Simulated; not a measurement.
**TiGe2N4 bilayer (AB) in a perpendicular field**

Wanted: the out-of-plane response of the TiGe2N4 bilayer (AB). A positive field points along +c.

Program: an electronic-structure code. Level of theory: plane-wave DFT, LDA, built-in PAW, in the first sound run; inputs show where later runs differ. Results are calculated unless marked as measured.

## Step 1: Set-up

The cell holds 14 atoms: 8 N, 4 Ge and 2 Ti. Its edges and angles: a = 3.020 Å, b = 3.020 Å, c = 66.605 Å, α = 90.0°, β = 90.0°, γ = 120.0°. Regions: layer 1: TiGe2N4, 7 atoms (4 N, 2 Ge and 1 Ti); layer 2: TiGe2N4, 7 atoms (4 N, 2 Ge and 1 Ti). Vacuum lies along c.

Structure file:

```cif
data_structure
_symmetry_space_group_name_H-M 'P 1'
_symmetry_Int_Tables_number 1
_cell_length_a 3.0200
_cell_length_b 3.0200
_cell_length_c 66.6048
_cell_angle_alpha 90.000
_cell_angle_beta 90.000
_cell_angle_gamma 120.000
_cell_volume 526.08
loop_
_atom_site_label
_atom_site_type_symbol
_atom_site_fract_x
_atom_site_fract_y
_atom_site_fract_z
_atom_site_occupancy
N1 N 0.00000 0.00000 0.36634 1
Ge2 Ge 0.33333 0.66667 0.37516 1
N3 N 0.33333 0.66667 0.40279 1
Ti4 Ti 0.00000 0.00000 0.42116 1
N5 N 0.33333 0.66667 0.43953 1
Ge6 Ge 0.33333 0.66667 0.46715 1
N7 N 0.00000 0.00000 0.47598 1
N8 N 0.33333 0.66667 0.52402 1
Ge9 Ge 0.66667 0.33333 0.53285 1
N10 N 0.66667 0.33333 0.56047 1
Ti11 Ti 0.33333 0.66667 0.57884 1
N12 N 0.66667 0.33333 0.59721 1
Ge13 Ge 0.66667 0.33333 0.62484 1
N14 N 0.33333 0.66667 0.63366 1
```

## Step 2: Relaxation

The starting cell is a guess, so the in-plane lattice and the atoms are relaxed first, with the slab cut off from its images along the normal.

input.yaml reads:

```yaml
crystal:
  lattice:
    - [3.02, 0.0, 0.0]
    - [-1.51, 2.6153967194, 0.0]
    - [0.0, 0.0, 66.6047531277]
  atoms:
    - { symbol: "N", position: [0.0, 0.0, 0.3663402213] }
    - { symbol: Ge, position: [0.3333333333, 0.6666666667, 0.3751648786] }
    - { symbol: "N", position: [0.3333333333, 0.6666666667, 0.4027905347] }
    - { symbol: Ti, position: [0.0, 0.0, 0.4211589559] }
    - { symbol: "N", position: [0.3333333333, 0.6666666667, 0.439527377] }
    - { symbol: Ge, position: [0.3333333333, 0.6666666667, 0.4671530331] }
    - { symbol: "N", position: [0.0, 0.0, 0.4759776904] }
    - { symbol: "N", position: [0.3333333333, 0.6666666667, 0.5240223096] }
    - { symbol: Ge, position: [0.6666666667, 0.3333333333, 0.5328469669] }
    - { symbol: "N", position: [0.6666666667, 0.3333333333, 0.560472623] }
    - { symbol: Ti, position: [0.3333333333, 0.6666666667, 0.5788410441] }
    - { symbol: "N", position: [0.6666666667, 0.3333333333, 0.5972094653] }
    - { symbol: Ge, position: [0.6666666667, 0.3333333333, 0.6248351214] }
    - { symbol: "N", position: [0.3333333333, 0.6666666667, 0.6336597787] }
  periodic: [true, true, false]
kpoints:
  mp_grid: { grid: [12, 12, 1] }
hamiltonian:
  xc: lda
scf:
  occupations: { method: fermi_dirac, width: 0.05 }
  convergence: { dr2_threshold: 1.0e-09 }
relax:
  f_tol: 0.004
  max_steps: 90
  cell: {}
output:
  write_potential: true
  write_density: true
  volumetric_format: npy
```

Run with:

```sh
$ dft run input.yaml --threads 4 --pin off --max-ram 12288MiB --backend cpu --events-out ev --progress --plain --runs-dir out
```

Numbers of over 12 decimals in the logs are rounded to 6 here.

Output:

```text
Warning: relax.cell: scf.convergence.dr2_threshold = 1e-9 eV is looser than the 1.81088115334e-10 eV advised for a relaxation that steers and ends on the stress (1e-10 eV for each atom of the cell: 14, times the square of relax.cell.stress_2d_tol = 0.05 N/m over 27.8 Å (the atoms' height at the walk's start and 5 Å past either face), 1.798e-2 GPa, over a crystal's default 0.05). What an SCF threshold leaves in a stress goes as its square root, and in the free energy as the threshold itself, and one threshold admits the most on a small cell: [figures from the program's tests cut] Set scf.convergence.dr2_threshold to 1.81088115334e-10 eV or tighter. [rest of the remark cut]
Engine: dft, x86_64-unknown-linux-gnu
Pseudopotentials: kind: paw
Pseudopotential: N, paw, valence charge 5, recommended cutoff 420 eV (normal), N.paw
Pseudopotential: Ge, paw, valence charge 14, recommended cutoff 420 eV (normal), Ge.paw
Pseudopotential: Ti, paw, valence charge 12, recommended cutoff 420 eV (normal), Ti.paw
Functional definition: SPW92
  exchange = slater_x
  correlation = pw_c
Crystal: 14 atoms, lattice volume = 526.078 Å³
Basis set: ecut = 420 eV, 10075 PW (Γ)
Bands: 74, of which v1, the nominal top of the filled ones, is band 60 counted from 1 (59 counted from 0)
Symmetry: 6 space group operations
Space group: P3m1 (ITA 156), of the structure as read, at distance tolerance 8.1e-5 Å
k-points: 19 of 144 (time reversal used)
Non-local potential: N, projectors of the file, l = 0: 2, l = 1: 2, l = 2: 1
Non-local potential: Ge, projectors of the file, l = 0: 2, l = 1: 2, l = 2: 3, l = 3: 1
Non-local potential: Ti, projectors of the file, l = 0: 3, l = 1: 2, l = 2: 3, l = 3: 1
PAW form: soft (Blöchl's): semilocal exchange-correlation on the pseudo side does not see the compensation charge
PAW frozen core: N, regenerated for the run's functional, and the local potential with it (the file was generated under x = pbe(κ = 0.804, μ = 0.219515), c = pbe(β = 0.066725))
PAW frozen core: Ge, regenerated for the run's functional, and the local potential with it (the file was generated under x = pbe(κ = 0.804, μ = 0.219515), c = pbe(β = 0.066725))
PAW frozen core: Ti, regenerated for the run's functional, and the local potential with it (the file was generated under x = pbe(κ = 0.804, μ = 0.219515), c = pbe(β = 0.066725))
PAW one-centre angular grid: N, 110 points (default); XC on 64 Gauss nodes
PAW one-centre angular grid: Ge, 590 points (default); XC on 64 Gauss nodes
PAW one-centre angular grid: Ti, 590 points (default); XC on 64 Gauss nodes
Initial density: superposition of atomic densities (neutral atoms: chi_scale 0, normalization atom), corrected by the library's trained network
Initial wavefunctions: pseudopotential atomic-orbital guess
Functional: x = slater, c = lda
SCF iter   1: F=—  HF=-24761.183892 eV  |F-HF|=—  |Δ(HF+E_count)|=         —  Δρ=6.50e-3  dr2=2.56e-1  ethr=1.77e-3  ⟨swp⟩=9.6  Hψ=7546  notcnv=0  defer=65
preconditioner: auto → Resta (q_TF=auto, 2.133 Å⁻¹)  ε∞=1.9  [insulator: Δε(μ)=1.068 eV  Ē_g=17.149 eV  σ=0.050 eV  W_gap=1.00  n_scr=44 (ndim 8)  ℏωp=16.5 eV  f_vac=0.687  D(μ)=0.00/eV (n_scr^D=0)  ε∞_Penn≈1.9  vacuum switching on, ρ_ref=2.1e-2 e/Å³]
SCF iter   2: F=—  HF=-24761.131970 eV  |F-HF|=—  |Δ(HF+E_count)|=   5.19e-2  Δρ=4.10e-3  dr2=2.04e-1  ethr=2.14e-4  ⟨swp⟩=3.3  Hψ=2941  notcnv=0  defer=102
SCF iter   3: F=—  HF=-24761.124904 eV  |F-HF|=—  |Δ(HF+E_count)|=   7.07e-3  Δρ=2.74e-3  dr2=1.67e-1  ethr=1.70e-4  ⟨swp⟩=3.6  Hψ=2038  notcnv=0  defer=102
SCF iter   4: F=—  HF=-24761.112087 eV  |F-HF|=—  |Δ(HF+E_count)|=   1.28e-2  Δρ=1.50e-3  dr2=1.74e-2  ethr=1.40e-4  ⟨swp⟩=2.8  Hψ=1799  notcnv=0  defer=102
SCF iter   5: F=—  HF=-24761.110812 eV  |F-HF|=—  |Δ(HF+E_count)|=   1.27e-3  Δρ=6.76e-4  dr2=5.40e-3  ethr=1.45e-5  ⟨swp⟩=2.4  Hψ=2277  notcnv=0  defer=100
SCF iter   6: F=—  HF=-24761.110467 eV  |F-HF|=—  |Δ(HF+E_count)|=   3.45e-4  Δρ=1.82e-4  dr2=9.55e-5  ethr=4.50e-6  ⟨swp⟩=2.7  Hψ=1945  notcnv=0  defer=100
SCF iter   7: F=—  HF=-24761.110460 eV  |F-HF|=—  |Δ(HF+E_count)|=   7.42e-6  Δρ=9.00e-5  dr2=3.98e-5  ethr=7.96e-8  ⟨swp⟩=3.3  Hψ=3048  notcnv=0  defer=100
SCF iter   8: F=—  HF=-24761.110473 eV  |F-HF|=—  |Δ(HF+E_count)|=   1.28e-5  Δρ=5.08e-5  dr2=6.50e-5  ethr=3.32e-8  ⟨swp⟩=2.9  Hψ=2584  notcnv=0  defer=100
SCF iter   9: F=—  HF=-24761.110462 eV  |F-HF|=—  |Δ(HF+E_count)|=   1.10e-5  Δρ=2.52e-5  dr2=4.95e-6  ethr=3.32e-8  ⟨swp⟩=2.9  Hψ=1827  notcnv=0  defer=100
SCF iter  10: F=—  HF=-24761.110542 eV  |F-HF|=—  |Δ(HF+E_count)|=   7.98e-5  Δρ=1.13e-5  dr2=5.94e-7  ethr=4.12e-9  ⟨swp⟩=3.0  Hψ=2621  notcnv=0  defer=100
SCF iter  11: F=—  HF=-24761.110542 eV  |F-HF|=—  |Δ(HF+E_count)|=   9.98e-8  Δρ=4.09e-6  dr2=1.24e-7  ethr=4.95e-10  ⟨swp⟩=3.1  Hψ=2369  notcnv=0  defer=100
SCF iter  12: F=—  HF=-24761.110542 eV  |F-HF|=—  |Δ(HF+E_count)|=   4.69e-9  Δρ=2.91e-6  dr2=7.25e-8  ethr=1.03e-10  ⟨swp⟩=3.1  Hψ=2399  notcnv=0  defer=100
SCF iter  13: F=—  HF=-24761.110542 eV  |F-HF|=—  |Δ(HF+E_count)|=   7.44e-9  Δρ=1.16e-6  dr2=1.48e-8  ethr=6.04e-11  ⟨swp⟩=2.4  Hψ=1818  notcnv=0  defer=100
SCF iter  14: F=—  HF=-24761.110542 eV  |F-HF|=—  |Δ(HF+E_count)|=  8.77e-10  Δρ=6.32e-7  dr2=1.56e-9  ethr=1.23e-11  ⟨swp⟩=2.9  Hψ=2143  notcnv=0  defer=100
SCF iter  15: F=-24761.110542 eV  HF=-24761.110542 eV  |F-HF|=5.38e-10  |Δ(HF+E_count)|=  2.40e-10  Δρ=3.57e-7  dr2=8.87e-10  ethr=1.00e-12  ⟨swp⟩=10.9  Hψ=9667  notcnv=0
SCF 1 converged in 15 iterations: F = -24761.110542 eV  dr2 = 8.87e-10
  greatest PAW one-centre occupation: 0.999 electrons in one spin orbital (limit 2), on the Ti atom at site 3 (counted from 0), in its partial waves of l = 0
relax step   1: F+E_penalty+E_count = -24761.11054176 eV  Δ(F+E_penalty+E_count) = +0.000e0 eV  max|allowed force component| = 2.120e0 eV/Å  Δτ_max = 0.0000 Å  P = -9.865 N/m  Ω = 526.078 Å³  fix = [c, alpha, beta]  reactions: c -0.000 N/m  (15 SCF iters, accepted)
Crystal: 14 atoms, lattice volume = 528.042 Å³
Basis set: ecut = 420 eV, 10195 PW (Γ)
Initial density: handed on by an earlier stage of this run
Initial wavefunctions: those handed on with the density
iter 1 solved again at ethr=9.10e-4 eV; its pass at ethr=3.10e-3 eV (dr2=1.09e0 eV) is discarded
SCF iter   1: F=—  HF=-24761.728347 eV  |F-HF|=—  |Δ(HF+E_count)|=         —  Δρ=1.64e-2  dr2=1.09e0  ethr=9.10e-4  ⟨swp⟩=2.9  Hψ=7107  notcnv=0  defer=1
[...]
relax step   8: F+E_penalty+E_count = -24761.53864922 eV  Δ(F+E_penalty+E_count) = +5.947e-3 eV  max|allowed force component| = 4.050e-3 eV/Å  Δτ_max = 0.0000 Å  P = -0.181 N/m  Ω = 520.683 Å³  fix = [c, alpha, beta]  reactions: c -0.000 N/m  stress off target by 1.81e-1 N/m on what of the cell is left free  SCF on the basis re-selected at this cell (its energy is not comparable with the rows above)  (7 SCF iters)
[...]
relax step   9: F+E_penalty+E_count = -24761.53881335 eV  Δ(F+E_penalty+E_count) = -1.641e-4 eV  max|allowed force component| = 1.462e-3 eV/Å  Δτ_max = 0.0007 Å  P = -0.030 N/m  Ω = 520.554 Å³  energy of the carried Pulay correction = +1.513e-4 eV  fix = [c, alpha, beta]  reactions: c -0.000 N/m  (9 SCF iters, accepted)
iter 1 solved again at ethr=3.62e-7 eV; its pass at ethr=3.10e-3 eV (dr2=4.34e-4 eV) is discarded
SCF iter   1: F=—  HF=-24761.538618 eV  |F-HF|=—  |Δ(HF+E_count)|=         —  Δρ=2.99e-6  dr2=4.37e-8  ethr=3.62e-7  ⟨swp⟩=5.8  Hψ=13812  notcnv=0
eigensolver tolerance schedule: the retry pair's looser diagonalisation over-reported the residual by 9932.36 of it (diagonalisation noise at an unbounded share of the residual, at the tolerance the schedule requests for it); recorded, not acted on — ethr = c·dr2/N_el stays at c = 1.0e-1
preconditioner: auto → Resta (q_TF=auto, 2.136 Å⁻¹)  ε∞=1.9  [insulator: Δε(μ)=0.930 eV  Ē_g=17.360 eV  σ=0.050 eV  W_gap=1.00  n_scr=44 (ndim 8)  ℏωp=16.6 eV  f_vac=0.697  D(μ)=0.00/eV (n_scr^D=0)  ε∞_Penn≈1.9  vacuum switching on, ρ_ref=2.2e-2 e/Å³]
SCF iter   2: F=—  HF=-24761.538693 eV  |F-HF|=—  |Δ(HF+E_count)|=   7.47e-5  Δρ=3.36e-6  dr2=6.27e-8  ethr=3.64e-11  ⟨swp⟩=6.5  Hψ=5791  notcnv=0
SCF iter   3: F=—  HF=-24761.538693 eV  |F-HF|=—  |Δ(HF+E_count)|=   1.95e-8  Δρ=1.32e-6  dr2=9.73e-9  ethr=3.64e-11  ⟨swp⟩=2.5  Hψ=2370  notcnv=0
SCF iter   4: F=—  HF=-24761.538693 eV  |F-HF|=—  |Δ(HF+E_count)|=   1.82e-9  Δρ=1.19e-6  dr2=7.48e-9  ethr=8.11e-12  ⟨swp⟩=2.2  Hψ=2075  notcnv=0
SCF iter   5: F=—  HF=-24761.538693 eV  |F-HF|=—  |Δ(HF+E_count)|=   2.06e-9  Δρ=5.88e-7  dr2=2.02e-9  ethr=6.24e-12  ⟨swp⟩=2.3  Hψ=2510  notcnv=0
SCF iter   6: F=-24761.538693 eV  HF=-24761.538693 eV  |F-HF|=1.90e-9  |Δ(HF+E_count)|=  8.73e-10  Δρ=3.71e-7  dr2=6.79e-10  ethr=1.00e-12  ⟨swp⟩=15.4  Hψ=11005  notcnv=0
SCF 10 converged in 6 iterations: F = -24761.538693 eV  dr2 = 6.79e-10
relax step  10: F+E_penalty+E_count = -24761.53869281 eV  Δ(F+E_penalty+E_count) = +1.205e-4 eV  max|allowed force component| = 1.477e-3 eV/Å  Δτ_max = 0.0000 Å  P = -0.032 N/m  Ω = 520.554 Å³  fix = [c, alpha, beta]  reactions: c -0.000 N/m  stress off target by 3.21e-2 N/m on what of the cell is left free  SCF on the basis re-selected at this cell (its energy is not comparable with the rows above)  (6 SCF iters)
basis re-selected at this cell: Δ(F+E_penalty+E_count) = +1.205e-4 eV, ΔP = -0.002 N/m vs the last step (what re-selecting the basis moved, of the pressure what is left beyond the Pulay correction that the steps carried, after the strain that the cell walked since its last selection, with what the two solves' SCF thresholds leave and, on support functions, any second-order correction that the steps lacked; it is no m [...]
WARN: The output density's exchange-correlation potential varies sharply where the density is thin. Do not read a vacuum level from v_tot or v_xc, or from such a field of the output density. On a cell that repeats whose density bears no net charge and no dipole along the vacuum's axis use v_es (v_loc + v_h of the components); under efield.dipole_correction with no amplitude use v_es + v_field, which holds any externa [...]
SCF converged after 6 iterations
Free energy (F): -24761.538693 eV
Harris-Foulkes:  -24761.538693 eV  (|F-HF|=1.90e-9)
Internal energy: -24761.538664 eV  (E = F + TS)
E sigma→0 (E₀):  -24761.538678 eV
Entropy (-TS):   -0.000029 eV (-0.002 meV/atom)
Fermi energy:    -6.447838 eV
--- Per-component energies (eV) ---
  E_band       = -2823.036426
  E_kinetic    = 2046.048923
  E_local      = -1708323.404510  (includes V_loc(G=0)·N_el)
  E_nonlocal   = 2102.000738
  E_hartree    = 852132.408100
  E_xc         = -972.261385
  E_vxc        = -1115.730158  (∫ρ·V_xc dr)
  E_paw        = -10722.780931  (= ΣΔE_a)
  E_vpaw       = -1796.759446  (= ΣTr[D̂ρ^β])
  E_aug_tail   = 0.001792  (compensation charges beyond the density's cutoff)
  E_ewald      = 838967.523051
  E_core_change = 8.925558  (= ΣΔE_core)
  E_smearing   = -0.000029  (= −TS)
  E_closure    = -0.000000  (closes the sum)
  Σ components = -24761.538693   (vs F -24761.538693, Δ=0.00e0)
--- Forces (eV/Å), atoms counted from 1 ---
  atom   1  N      0.00000000    -0.00000000     0.00101415
  atom   2  Ge    -0.00000000     0.00000000    -0.00129046
  atom   3  N      0.00000000    -0.00000000     0.00129159
  atom   4  Ti     0.00000000    -0.00000000    -0.00006901
  atom   5  N      0.00000000    -0.00000000    -0.00130861
  atom   6  Ge     0.00000000     0.00000000     0.00147667
  atom   7  N     -0.00000000    -0.00000000    -0.00129015
  atom   8  N      0.00000000    -0.00000000     0.00120826
  atom   9  Ge    -0.00000000     0.00000000    -0.00136261
  atom  10  N      0.00000000    -0.00000000     0.00128311
  atom  11  Ti     0.00000000    -0.00000000     0.00005425
  atom  12  N      0.00000000    -0.00000000    -0.00128760
  atom  13  Ge     0.00000000     0.00000000     0.00129113
  atom  14  N      0.00000000    -0.00000000    -0.00100979
  max |Σ_I F_I| component: 9.22e-7 eV/Å
--- 2D stress c σ (N/m, compression-positive) ---
       -0.032083      -0.000000      -0.000000
       -0.000000      -0.032083       0.000000
       -0.000000       0.000000      -0.000000
  P = ½ c Tr σ = -0.0321 N/m
--- Band table (eV; the first three rows and the last of 19) ---
  k-point 0: bands = [... 56 lower, -7.6178, -7.6178, -7.5125, -6.9575, -5.2438, -5.0285, -3.5202, -3.4386, ... 10 higher]
  k-point 1: bands = [... 56 lower, -7.7957, -7.7296, -7.2691, -6.8802, -5.0863, -4.9144, -3.5521, -3.4522, ... 10 higher]
  k-point 2: bands = [... 56 lower, -8.0909, -8.0116, -7.2522, -6.9642, -5.2440, -5.0929, -3.5193, -3.4044, ... 10 higher]
  k-point 18: bands = [... 56 lower, -8.0580, -7.9187, -7.4694, -7.3220, -5.5267, -5.3753, -4.4030, -4.2514, ... 10 higher]
  the weakly bound empty levels are not read free of the cell's end (no_gap_told)
--- Relaxed structure (8 steps of the walk, 8 accepted, 2 SCFs on fresh bases) ---
  F+E_penalty+E_count = -24761.53869281 eV   max|allowed force component| = 1.477e-3 eV/Å   (the final SCF, on the basis selected at the relaxed cell)
  cell:  # Å, volume = 520.5542 Å³
    - [3.004105, 0.0, 0]
    - [-1.502052, 2.601631, 0]
    - [0, 0, 66.6047531277]
  atoms:
    - { symbol: N, position: [5.648272107169708e-17, -7.552537548908086e-19, 0.371359] }
    - { symbol: Ge, position: [0.333333, 0.666667, 0.380305] }
    - { symbol: N, position: [0.333333, 0.666667, 0.408152] }
    - { symbol: Ti, position: [5.3677183348431064e-17, -7.5525375489084785e-19, 0.425185] }
    - { symbol: N, position: [0.333333, 0.666667, 0.442216] }
    - { symbol: Ge, position: [0.333333, 0.666667, 0.470058] }
    - { symbol: N, position: [5.0744731145704655e-17, -7.552537548908388e-19, 0.478967] }
    - { symbol: N, position: [0.333333, 0.666667, 0.521003] }
    - { symbol: Ge, position: [0.666667, 0.333333, 0.529944] }
    - { symbol: N, position: [0.666667, 0.333333, 0.557788] }
    - { symbol: Ti, position: [0.333333, 0.666667, 0.574823] }
    - { symbol: N, position: [0.666667, 0.333333, 0.591853] }
    - { symbol: Ge, position: [0.666667, 0.333333, 0.619701] }
    - { symbol: N, position: [0.333333, 0.666667, 0.628647] }
```

The job ended after 3.3 min (4 threads of Intel Xeon Platinum 8488C (Sapphire Rapids), shared host; peak memory 1.5 GiB; 13 min of CPU time).

Step by step:

| step | energy less that of the first step (eV) | largest force component (eV/Å) | volume (Å³) |
| --- | --- | --- | --- |
| 1 | 0.0000 | 2.1200 | 526.08 |
| 2 | -0.3266 | 0.4304 | 528.04 |
| 3 | -0.4240 | 0.1920 | 520.62 |
| 4 | -0.4328 | 0.0886 | 520.05 |
| 5 | -0.4338 | 0.0292 | 520.65 |
| 6 | -0.4340 | 0.0094 | 520.75 |
| 7 | -0.4341 | 0.0036 | 520.68 |
| 8* | -0.4281 | 0.0040 | 520.68 |
| 9 | -0.4283 | 0.0015 | 520.55 |
| 10* | -0.4282 | 0.0015 | 520.55 |

Relaxation steps marked * repeat the geometry before them on a plane-wave basis chosen anew for their cell, so energy and pressure can jump there.

Forces are held to the 6 operations that the run works with; a distortion that breaks them can't arise in this run.

```csv
cell as run,before,after,change
a (Å),3.020,3.004,-0.5 %
b (Å),3.020,3.004,-0.5 %
```

The atoms that moved most (Å, along periodic axes as changes of fractional coordinates times the final cell, across vacuum about the mean position):

```
atom     dx     dy      dz  length
  N3  0.000  0.000   0.357   0.357
 N12  0.000  0.000  -0.357   0.357
 Ge2  0.000  0.000   0.342   0.342
Ge13  0.000  0.000  -0.342   0.342
  N1  0.000  0.000   0.334   0.334
 N14  0.000  0.000  -0.334   0.334
 Ti4  0.000  0.000   0.268   0.268
Ti11  0.000  0.000  -0.268   0.268
```

Final coordinates:

```cif
data_structure
_symmetry_space_group_name_H-M 'P 1'
_symmetry_Int_Tables_number 1
_cell_length_a 3.0041
_cell_length_b 3.0041
_cell_length_c 66.6048
_cell_angle_alpha 90.000
_cell_angle_beta 90.000
_cell_angle_gamma 120.000
_cell_volume 520.55
loop_
_atom_site_label
_atom_site_type_symbol
_atom_site_fract_x
_atom_site_fract_y
_atom_site_fract_z
_atom_site_occupancy
N1 N 0.00000 0.00000 0.37136 1
Ge2 Ge 0.33333 0.66667 0.38030 1
N3 N 0.33333 0.66667 0.40815 1
Ti4 Ti 0.00000 0.00000 0.42518 1
N5 N 0.33333 0.66667 0.44222 1
Ge6 Ge 0.33333 0.66667 0.47006 1
N7 N 0.00000 0.00000 0.47897 1
N8 N 0.33333 0.66667 0.52100 1
Ge9 Ge 0.66667 0.33333 0.52994 1
N10 N 0.66667 0.33333 0.55779 1
Ti11 Ti 0.33333 0.66667 0.57482 1
N12 N 0.66667 0.33333 0.59185 1
Ge13 Ge 0.66667 0.33333 0.61970 1
N14 N 0.33333 0.66667 0.62865 1
```

The lattice constant a goes from 3.020 to 3.004 Å.

(Continued in part 2 of 4.)

[Logs are printed without paths, hosts, clocks, repeated set-up lines and the standing remarks that a program may print on its own settings, such as how far it seeks lower states.]

[Hosts, paths, dates, database ids (printed as entryN), source tags and the programs' standing remarks are cut or masked in the printed files.]

[Maps of the electrostatic potential energy from the program leave out the sawtooth potential of an applied field or a dipole correction, so their vacuum need not be flat; planar profiles and work functions include it.]
